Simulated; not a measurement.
## The stack of 2H-MoSSe under Sc2CCl2 MXene, upper layer turned by 180° between two gates

Wanted: Fermi level and gate voltage of the stack of 2H-MoSSe under Sc2CCl2 MXene, upper layer turned by 180° as it is charged.

Program: an electronic-structure code. Level of theory: plane-wave DFT, PBE-D3(BJ), built-in PAW. Results are calculated unless marked as measured.

### 1. Starting point

The cell holds 8 atoms: 1 Se, 1 Mo, 1 S, 2 Cl, 2 Sc and 1 C. Its edges and angles: a = 3.238 Å, b = 3.238 Å, c = 55.972 Å, α = 90.0°, β = 90.0°, γ = 120.0°. Regions: layer 1: 2H-MoSSe, 3 atoms (1 Se, 1 Mo and 1 S); layer 2: Sc2CCl2 MXene, 5 atoms (2 Cl, 2 Sc and 1 C). Vacuum lies along c.

### 2. Relaxation

The starting cell is a guess, so the in-plane lattice and the atoms are relaxed first, with the slab cut off from its images along the normal.

input.yaml

```yaml
crystal:
  lattice:
    - [3.23804, 0.0, 0.0]
    - [-1.61902, 2.8042248985, 0.0]
    - [0.0, 0.0, 55.9721976332]
  atoms:
    - { symbol: Se, position: [0.3333333333, 0.6666666667, 0.3885857786] }
    - { symbol: Mo, position: [0.0, 0.0, 0.4208951312] }
    - { symbol: S, position: [0.3333333333, 0.6666666667, 0.4492064354] }
    - { symbol: Cl, position: [0.0, 0.0, 0.5036977744] }
    - { symbol: Sc, position: [0.6666666667, 0.3333333333, 0.5348138996] }
    - { symbol: C, position: [0.3333333333, 0.6666666667, 0.5575559979] }
    - { symbol: Sc, position: [0.0, 0.0, 0.5802980961] }
    - { symbol: Cl, position: [0.6666666667, 0.3333333333, 0.6114142214] }
  periodic: [true, true, false]
kpoints:
  mp_grid: { grid: [12, 12, 1] }
hamiltonian:
  xc: pbe
  dispersion: d3bj
scf:
  occupations: { method: fermi_dirac, width: 0.05 }
  convergence: { dr2_threshold: 1.0e-09 }
relax:
  f_tol: 0.004
  max_steps: 90
  cell: {}
output:
  write_potential: true
  write_density: true
  volumetric_format: npy
```

On the command line:

```console
dft run input.yaml --threads 4 --pin off --max-ram 12288MiB --backend cpu --events-out ev --progress --plain --runs-dir out
```

Numbers of over 12 decimals in the logs are rounded to 6 here.

Log:

```text
Warning: relax.cell: scf.convergence.dr2_threshold = 1e-9 eV is looser than the 1.58415946134e-10 eV advised for a relaxation that steers and ends on the stress (1e-10 eV for each atom of the cell: 8, times the square of relax.cell.stress_2d_tol = 0.05 N/m over 22.5 Å (the atoms' height at the walk's start and 5 Å past either face), 2.225e-2 GPa, over a crystal's default 0.05). What an SCF threshold leaves in a stress goes as its square root, and in the free energy as the threshold itself, and one threshold admits the most on a small cell: [figures from the program's tests cut] Set scf.convergence.dr2_threshold to 1.58415946134e-10 eV or tighter. [rest of the remark cut]
Engine: dft, aarch64-unknown-linux-gnu
Pseudopotentials: kind: paw
Pseudopotential: Se, paw, valence charge 16, recommended cutoff 420 eV (normal), Se.paw
Pseudopotential: Mo, paw, valence charge 14, recommended cutoff 420 eV (normal), Mo.paw
Pseudopotential: S, paw, valence charge 6, recommended cutoff 420 eV (normal), S.paw
Pseudopotential: Cl, paw, valence charge 7, recommended cutoff 420 eV (normal), Cl.paw
Pseudopotential: Sc, paw, valence charge 11, recommended cutoff 420 eV (normal), Sc.paw
Pseudopotential: C, paw, valence charge 4, recommended cutoff 420 eV (normal), C.paw
Functional definition: PBE
  parameter kappa = 0.804
  parameter beta = 0.066725
  exchange = pbe_x(kappa = kappa, mu = beta*pi^2/3)
  correlation = pbe_c(beta = beta)
Crystal: 8 atoms, lattice volume = 508.238 Å³
Basis set: ecut = 420 eV, 10111 PW (Γ), exchange–correlation on 48×48×750 points (8 copies of the dense FFT grid, shifted against one another)
Bands: 46, of which v1, the nominal top of the filled ones, is band 38 counted from 1 (37 counted from 0)
Symmetry: 6 space group operations
Space group: P3m1 (ITA 156), of the structure as read, at distance tolerance 8.0e-5 Å
k-points: 19 of 144 (time reversal used)
Non-local potential: Se, projectors of the file, l = 0: 2, l = 1: 2, l = 2: 3, l = 3: 1
Non-local potential: Mo, projectors of the file, l = 0: 3, l = 1: 2, l = 2: 2, l = 3: 1
Non-local potential: S, projectors of the file, l = 0: 2, l = 1: 2, l = 2: 2
Non-local potential: Cl, projectors of the file, l = 0: 2, l = 1: 2, l = 2: 2
Non-local potential: Sc, projectors of the file, l = 0: 3, l = 1: 2, l = 2: 3, l = 3: 1
Non-local potential: C, projectors of the file, l = 0: 2, l = 1: 2, l = 2: 1
PAW form: soft (Blöchl's): semilocal exchange-correlation on the pseudo side does not see the compensation charge
PAW one-centre angular grid: Se, 590 points (default); XC on 64 Gauss nodes
PAW one-centre angular grid: Mo, 590 points (default); XC on 64 Gauss nodes
PAW one-centre angular grid: S, 110 points (default); XC on 64 Gauss nodes
PAW one-centre angular grid: Cl, 110 points (default); XC on 64 Gauss nodes
PAW one-centre angular grid: Sc, 590 points (default); XC on 64 Gauss nodes
PAW one-centre angular grid: C, 110 points (default); XC on 64 Gauss nodes
Initial density: superposition of atomic densities (neutral atoms: chi_scale 0, normalization atom), corrected by the library's trained network
Initial wavefunctions: pseudopotential atomic-orbital guess
Functional: x = pbe(κ = 0.804, μ = 0.219515), c = pbe(β = 0.066725)
SCF iter   1: F=—  HF=-18020.860543 eV  |F-HF|=—  |Δ(HF+E_count)|=         —  Δρ=3.14e-3  dr2=3.44e-1  ethr=1.77e-3  ⟨swp⟩=10.6  Hψ=4912  notcnv=0  defer=1
preconditioner: auto → LDOS  [insulator: Δε(μ)=0.312 eV  Ē_g=8.089 eV  σ=0.050 eV  W_gap=0.91  n_scr=34 (ndim 8)  ℏωp=10.7 eV  f_vac=0.713  D(μ)=0.10/eV (n_scr^D=2)  ε∞_Penn≈2.7  β→1.0]
SCF iter   2: F=—  HF=-18021.280048 eV  |F-HF|=—  |Δ(HF+E_count)|=   4.20e-1  Δρ=1.06e-2  dr2=5.53e0  ethr=4.52e-4  ⟨swp⟩=5.3  Hψ=2364  notcnv=0  defer=45  recentre
SCF iter   3: F=—  HF=-18020.836402 eV  |F-HF|=—  |Δ(HF+E_count)|=   4.44e-1  Δρ=1.52e-3  dr2=4.78e-2  ethr=4.52e-4  ⟨swp⟩=5.0  Hψ=2056  notcnv=0  defer=38
SCF iter   4: F=—  HF=-18020.835319 eV  |F-HF|=—  |Δ(HF+E_count)|=   1.08e-3  Δρ=5.32e-4  dr2=7.73e-3  ethr=6.29e-5  ⟨swp⟩=3.0  Hψ=1552  notcnv=0  defer=34
SCF iter   5: F=—  HF=-18020.835339 eV  |F-HF|=—  |Δ(HF+E_count)|=   2.01e-5  Δρ=1.86e-4  dr2=4.69e-3  ethr=1.02e-5  ⟨swp⟩=2.8  Hψ=1370  notcnv=0  defer=34
SCF iter   6: F=—  HF=-18020.834955 eV  |F-HF|=—  |Δ(HF+E_count)|=   3.84e-4  Δρ=1.23e-4  dr2=2.54e-3  ethr=6.17e-6  ⟨swp⟩=1.7  Hψ=954  notcnv=0  defer=34
SCF iter   7: F=—  HF=-18020.834634 eV  |F-HF|=—  |Δ(HF+E_count)|=   3.21e-4  Δρ=1.83e-4  dr2=8.54e-4  ethr=3.35e-6  ⟨swp⟩=2.4  Hψ=1238  notcnv=0  defer=34
SCF iter   8: F=—  HF=-18020.834556 eV  |F-HF|=—  |Δ(HF+E_count)|=   7.83e-5  Δρ=1.08e-4  dr2=2.37e-4  ethr=1.12e-6  ⟨swp⟩=2.5  Hψ=1288  notcnv=0  defer=35
SCF iter   9: F=—  HF=-18020.834537 eV  |F-HF|=—  |Δ(HF+E_count)|=   1.91e-5  Δρ=3.60e-5  dr2=3.64e-5  ethr=3.11e-7  ⟨swp⟩=2.8  Hψ=1416  notcnv=0  defer=35
SCF iter  10: F=—  HF=-18020.834502 eV  |F-HF|=—  |Δ(HF+E_count)|=   3.49e-5  Δρ=1.51e-5  dr2=3.83e-6  ethr=4.79e-8  ⟨swp⟩=3.1  Hψ=1588  notcnv=0  defer=32
SCF iter  11: F=—  HF=-18020.834226 eV  |F-HF|=—  |Δ(HF+E_count)|=   2.76e-4  Δρ=7.11e-6  dr2=5.64e-7  ethr=5.04e-9  ⟨swp⟩=3.0  Hψ=1512  notcnv=0  defer=32
SCF iter  12: F=—  HF=-18020.834226 eV  |F-HF|=—  |Δ(HF+E_count)|=   9.18e-8  Δρ=4.10e-6  dr2=3.38e-7  ethr=7.42e-10  ⟨swp⟩=2.9  Hψ=1592  notcnv=0  defer=32
SCF iter  13: F=—  HF=-18020.834226 eV  |F-HF|=—  |Δ(HF+E_count)|=   2.90e-8  Δρ=2.93e-6  dr2=1.59e-7  ethr=4.45e-10  ⟨swp⟩=2.7  Hψ=1286  notcnv=0  defer=32
SCF iter  14: F=—  HF=-18020.834226 eV  |F-HF|=—  |Δ(HF+E_count)|=   1.16e-9  Δρ=1.52e-6  dr2=3.25e-8  ethr=2.09e-10  ⟨swp⟩=2.1  Hψ=1081  notcnv=0  defer=32
SCF iter  15: F=—  HF=-18020.834226 eV  |F-HF|=—  |Δ(HF+E_count)|=   6.77e-9  Δρ=6.96e-7  dr2=3.65e-9  ethr=4.27e-11  ⟨swp⟩=2.8  Hψ=1336  notcnv=0  defer=32
SCF iter  16: F=-18020.834226 eV  HF=-18020.834226 eV  |F-HF|=2.60e-9  |Δ(HF+E_count)|=   5.71e-9  Δρ=2.79e-7  dr2=5.47e-10  ethr=1.32e-12  ⟨swp⟩=11.9  Hψ=6925  notcnv=0
SCF 1 converged in 16 iterations: F = -18020.834226 eV  dr2 = 5.47e-10
  greatest PAW one-centre occupation: 1.000 electrons in one spin orbital (limit 2), on the Se atom at site 0 (counted from 0), in its partial waves of l = 2
relax step   1: F+E_penalty+E_count = -18020.83422605 eV  Δ(F+E_penalty+E_count) = +0.000e0 eV  max|allowed force component| = 1.496e0 eV/Å  Δτ_max = 0.0000 Å  P = +7.610 N/m  Ω = 508.238 Å³  fix = [c, alpha, beta]  reactions: c +0.000 N/m  (16 SCF iters, accepted)
Crystal: 8 atoms, lattice volume = 533.705 Å³
[...]
SCF iter  14: F=-18021.129379 eV  HF=-18021.129379 eV  |F-HF|=2.91e-11  |Δ(HF+E_count)|=   1.01e-9  Δρ=2.24e-7  dr2=4.16e-10  ethr=1.32e-12  ⟨swp⟩=10.0  Hψ=7133  notcnv=0
SCF 3 converged in 14 iterations: F = -18021.129379 eV  dr2 = 4.16e-10
relax step   3: F+E_penalty+E_count = -18021.12937920 eV  Δ(F+E_penalty+E_count) = -1.044e-1 eV  max|allowed force component| = 7.650e-2 eV/Å  Δτ_max = 0.1668 Å  P = +0.702 N/m  Ω = 535.229 Å³  energy of the carried Pulay correction = -2.282e-3 eV  fix = [c, alpha, beta]  reactions: c +0.000 N/m  (14 SCF iters, accepted)
[...]
relax step   4: F+E_penalty+E_count = -18021.13098740 eV  Δ(F+E_penalty+E_count) = -1.608e-3 eV  max|allowed force component| = 1.602e-2 eV/Å  Δτ_max = 0.0330 Å  P = +0.166 N/m  Ω = 537.406 Å³  energy of the carried Pulay correction = -2.461e-3 eV  fix = [c, alpha, beta]  reactions: c +0.000 N/m  (12 SCF iters, accepted)
[...]
relax step   5: F+E_penalty+E_count = -18021.13102280 eV  Δ(F+E_penalty+E_count) = -3.540e-5 eV  max|allowed force component| = 7.360e-3 eV/Å  Δτ_max = 0.0106 Å  P = +0.005 N/m  Ω = 537.969 Å³  energy of the carried Pulay correction = -2.507e-3 eV  fix = [c, alpha, beta]  reactions: c +0.000 N/m  (10 SCF iters, accepted)
[...]
relax step   6: F+E_penalty+E_count = -18021.13103729 eV  Δ(F+E_penalty+E_count) = -1.448e-5 eV  max|allowed force component| = 3.019e-3 eV/Å  Δτ_max = 0.0047 Å  P = -0.004 N/m  Ω = 537.961 Å³  energy of the carried Pulay correction = -2.507e-3 eV  fix = [c, alpha, beta]  reactions: c -0.000 N/m  (10 SCF iters, accepted)
Initial wavefunctions: pseudopotential atomic-orbital guess (no wavefunctions were taken with the density)
iter 1 solved again at ethr=1.25e-7 eV; its pass at ethr=3.10e-3 eV (dr2=9.53e-5 eV) is discarded
SCF iter   1: F=—  HF=-18021.127247 eV  |F-HF|=—  |Δ(HF+E_count)|=         —  Δρ=2.12e-4  dr2=9.57e-6  ethr=1.25e-7  ⟨swp⟩=6.6  Hψ=9145  notcnv=0
preconditioner: auto → Resta (q_TF=auto, 1.969 Å⁻¹)  ε∞=2.6  [insulator: Δε(μ)=0.492 eV  Ē_g=8.129 eV  σ=0.050 eV  W_gap=0.98  n_scr=34 (ndim 8)  ℏωp=10.4 eV  f_vac=0.721  D(μ)=0.01/eV (n_scr^D=0)  ε∞_Penn≈2.6  vacuum switching on, ρ_ref=4.8e-3 e/Å³]
SCF iter   2: F=—  HF=-18021.131949 eV  |F-HF|=—  |Δ(HF+E_count)|=   4.70e-3  Δρ=1.07e-4  dr2=2.95e-6  ethr=1.26e-8  ⟨swp⟩=3.7  Hψ=1720  notcnv=0
SCF iter   3: F=—  HF=-18021.133565 eV  |F-HF|=—  |Δ(HF+E_count)|=   1.62e-3  Δρ=4.28e-5  dr2=1.78e-6  ethr=3.88e-9  ⟨swp⟩=3.7  Hψ=1716  notcnv=0
SCF iter   4: F=—  HF=-18021.134111 eV  |F-HF|=—  |Δ(HF+E_count)|=   5.46e-4  Δρ=9.05e-6  dr2=1.04e-6  ethr=2.34e-9  ⟨swp⟩=2.9  Hψ=1382  notcnv=0
SCF iter   5: F=—  HF=-18021.134140 eV  |F-HF|=—  |Δ(HF+E_count)|=   2.96e-5  Δρ=3.09e-6  dr2=3.19e-8  ethr=1.36e-9  ⟨swp⟩=2.8  Hψ=1176  notcnv=0
SCF iter   6: F=—  HF=-18021.134148 eV  |F-HF|=—  |Δ(HF+E_count)|=   7.91e-6  Δρ=1.32e-6  dr2=1.83e-8  ethr=4.19e-11  ⟨swp⟩=3.5  Hψ=1842  notcnv=0
SCF iter   7: F=—  HF=-18021.134149 eV  |F-HF|=—  |Δ(HF+E_count)|=   9.51e-7  Δρ=4.93e-7  dr2=1.51e-9  ethr=2.41e-11  ⟨swp⟩=2.8  Hψ=1244  notcnv=0
SCF iter   8: F=-18021.134149 eV  HF=-18021.134149 eV  |F-HF|=8.90e-9  |Δ(HF+E_count)|=   1.02e-7  Δρ=1.30e-7  dr2=1.31e-10  ethr=1.32e-12  ⟨swp⟩=16.2  Hψ=7193  notcnv=0
SCF 7 converged in 8 iterations: F = -18021.134149 eV  dr2 = 1.31e-10
relax step   7: F+E_penalty+E_count = -18021.13414944 eV  Δ(F+E_penalty+E_count) = -3.112e-3 eV  max|allowed force component| = 3.187e-3 eV/Å  Δτ_max = 0.0000 Å  P = +0.033 N/m  Ω = 537.961 Å³  fix = [c, alpha, beta]  reactions: c +0.000 N/m  stress off target by 3.31e-2 N/m on what of the cell is left free  SCF on the basis re-selected at this cell (its energy is not comparable with the rows above)  (8 SCF iters)
basis re-selected at this cell: Δ(F+E_penalty+E_count) = -3.112e-3 eV, ΔP = +0.037 N/m vs the last step (what re-selecting the basis moved, of the pressure what is left beyond the Pulay correction that the steps carried, after the strain that the cell walked since its last selection, with what the two solves' SCF thresholds leave and, on support functions, any second-order correction that the steps lacked; it is no m [...]
WARN: The input density's exchange-correlation potential varies sharply where the density is thin. Do not read a vacuum level from v_tot or v_xc, or from such a field of the output density. On a cell that repeats whose density bears no net charge and no dipole along the vacuum's axis use v_es (v_loc + v_h of the components); under efield.dipole_correction with no amplitude use v_es + v_field, which holds any external [...]
SCF converged after 8 iterations
Free energy (F): -18021.134149 eV
Harris-Foulkes:  -18021.134149 eV  (|F-HF|=8.90e-9)
Internal energy: -18021.133954 eV  (E = F + TS)
E sigma→0 (E₀):  -18021.134052 eV
Entropy (-TS):   -0.000195 eV (-0.024 meV/atom)
Fermi energy:    -5.083258 eV
--- Per-component energies (eV) ---
  E_band       = -1962.720373
  E_kinetic    = 1605.557657
  E_local      = -498418.614800  (includes V_loc(G=0)·N_el)
  E_nonlocal   = -179.153070
  E_hartree    = 248086.058638
  E_xc         = -860.466986
  E_vxc        = -982.897139  (∫ρ·V_xc dr)
  E_paw        = -9039.875543  (= ΣΔE_a)
  E_vpaw       = -159.729711  (= ΣTr[D̂ρ^β])
  E_aug_tail   = -0.000330  (compensation charges beyond the density's cutoff)
  E_ewald      = 240787.880791
  E_disp       = -2.520310  (pairwise vdW)
  E_smearing   = -0.000195  (= −TS)
  E_closure    = 0.000000  (closes the sum)
  Σ components = -18021.134149   (vs F -18021.134149, Δ=0.00e0)
--- Forces (eV/Å), atoms counted from 1 ---
  atom   1  Se     0.00000000    -0.00000000    -0.00120516
  atom   2  Mo     0.00000000    -0.00000000    -0.00037750
  atom   3  S      0.00000000    -0.00000000     0.00117119
  atom   4  Cl     0.00000000    -0.00000000    -0.00024135
  atom   5  Sc    -0.00000000     0.00000000     0.00318601
  atom   6  C      0.00000000     0.00000000    -0.00058026
  atom   7  Sc     0.00000000    -0.00000000    -0.00190717
  atom   8  Cl     0.00000000     0.00000000    -0.00005499
  max |Σ_I F_I| component: 9.24e-6 eV/Å
--- 2D stress c σ (N/m, compression-positive) ---
        0.033122      -0.000000      -0.000000
       -0.000000       0.033122       0.000000
       -0.000000       0.000000       0.000000
  P = ½ c Tr σ = 0.0331 N/m
--- Band table (eV; the first three rows and the last of 19) ---
  k-point 0: bands = [... 34 lower, -6.6584, -5.5282, -5.5282, -5.3150, -3.0726, -3.0726, -2.9362, -2.9362, ... 4 higher]
  k-point 1: bands = [... 34 lower, -6.5959, -5.7949, -5.5907, -5.3997, -3.2437, -3.1163, -3.0057, -2.9476, ... 4 higher]
  k-point 2: bands = [... 34 lower, -6.5791, -6.2782, -5.7292, -5.7105, -3.5873, -3.5453, -3.1780, -3.1672, ... 4 higher]
  k-point 18: bands = [... 34 lower, -7.1826, -7.1814, -6.2923, -5.7704, -4.4490, -2.7489, -2.6444, -2.4874, ... 4 higher]
  the weakly bound empty levels are not read free of the cell's end (no_gap_told)
--- Relaxed structure (6 steps of the walk, 6 accepted, 1 SCFs on fresh bases) ---
  F+E_penalty+E_count = -18021.13414944 eV   max|allowed force component| = 3.187e-3 eV/Å   (the final SCF, on the basis selected at the relaxed cell)
  cell:  # Å, volume = 537.9610 Å³
    - [3.331378, 0, 0]
    - [-1.665689, 2.885058, 0]
    - [0, 0, 55.9721976332]
  atoms:
    - { symbol: Se, position: [0.333333, 0.666667, 0.393276] }
    - { symbol: Mo, position: [-1.2834344919190901e-17, -3.238150488543893e-17, 0.423111] }
    - { symbol: S, position: [0.333333, 0.666667, 0.449795] }
    - { symbol: Cl, position: [-1.8484479719191983e-17, -3.2381504885439076e-17, 0.503705] }
    - { symbol: Sc, position: [0.666667, 0.333333, 0.533905] }
    - { symbol: C, position: [0.333333, 0.666667, 0.556031] }
    - { symbol: Sc, position: [-2.397583625374126e-17, -3.2381504885439144e-17, 0.578160] }
    - { symbol: Cl, position: [0.666667, 0.333333, 0.608484] }
```

Elapsed: 99 s, on 4 threads of Arm Neoverse V2, shared host; peak memory 1.2 GiB; 6.4 min of CPU time.

This run has no spin polarisation, although Mo can carry a moment.

Relaxation path:

| step | energy less that of the first step (eV) | largest force component (eV/Å) | volume (Å³) |
| --- | --- | --- | --- |
| 1 | 0.0000 | 1.4957 | 508.24 |
| 2 | -0.1907 | 1.6007 | 533.70 |
| 3 | -0.2952 | 0.0765 | 535.23 |
| 4 | -0.2968 | 0.0160 | 537.41 |
| 5 | -0.2968 | 0.0074 | 537.97 |
| 6 | -0.2968 | 0.0030 | 537.96 |
| 7* | -0.2999 | 0.0032 | 537.96 |

Relaxation steps marked * repeat the geometry before them on a plane-wave basis chosen anew for their cell, so energy and pressure can jump there.

The run keeps the 6 symmetry operations that it works with, so distortions that break them were not tested.

| cell as run | before | after | change |
| --- | --- | --- | --- |
| a (Å) | 3.238 | 3.331 | +2.9 % |
| b (Å) | 3.238 | 3.331 | +2.9 % |

The atoms that moved most (Å, along periodic axes as changes of fractional coordinates times the final cell, across vacuum about the mean position):

| atom | dx | dy | dz | length |
| --- | --- | --- | --- | --- |
| Se1 | 0.000 | 0.000 | 0.263 | 0.263 |
| Cl8 | 0.000 | 0.000 | -0.164 | 0.164 |
| Mo2 | 0.000 | 0.000 | 0.124 | 0.124 |
| Sc7 | 0.000 | 0.000 | -0.120 | 0.120 |
| C6 | 0.000 | 0.000 | -0.085 | 0.085 |
| Sc5 | 0.000 | 0.000 | -0.051 | 0.051 |
| S3 | 0.000 | 0.000 | 0.033 | 0.033 |

This step gave:

```yaml
energy_at_zero_smearing: -18021.1341 eV
```

The lattice constant a goes from 3.238 to 3.331 Å.

(Continued in part 2 of 3.)

[Logs are printed without paths, hosts, clocks, repeated set-up lines and the standing remarks that a program may print on its own settings, such as how far it seeks lower states.]

[Hosts, paths, dates, database ids (printed as entryN), source tags and the programs' standing remarks are cut or masked in the printed files.]

[Maps of the electrostatic potential energy from the program leave out the sawtooth potential of an applied field or a dipole correction, so their vacuum need not be flat; planar profiles and work functions include it.]
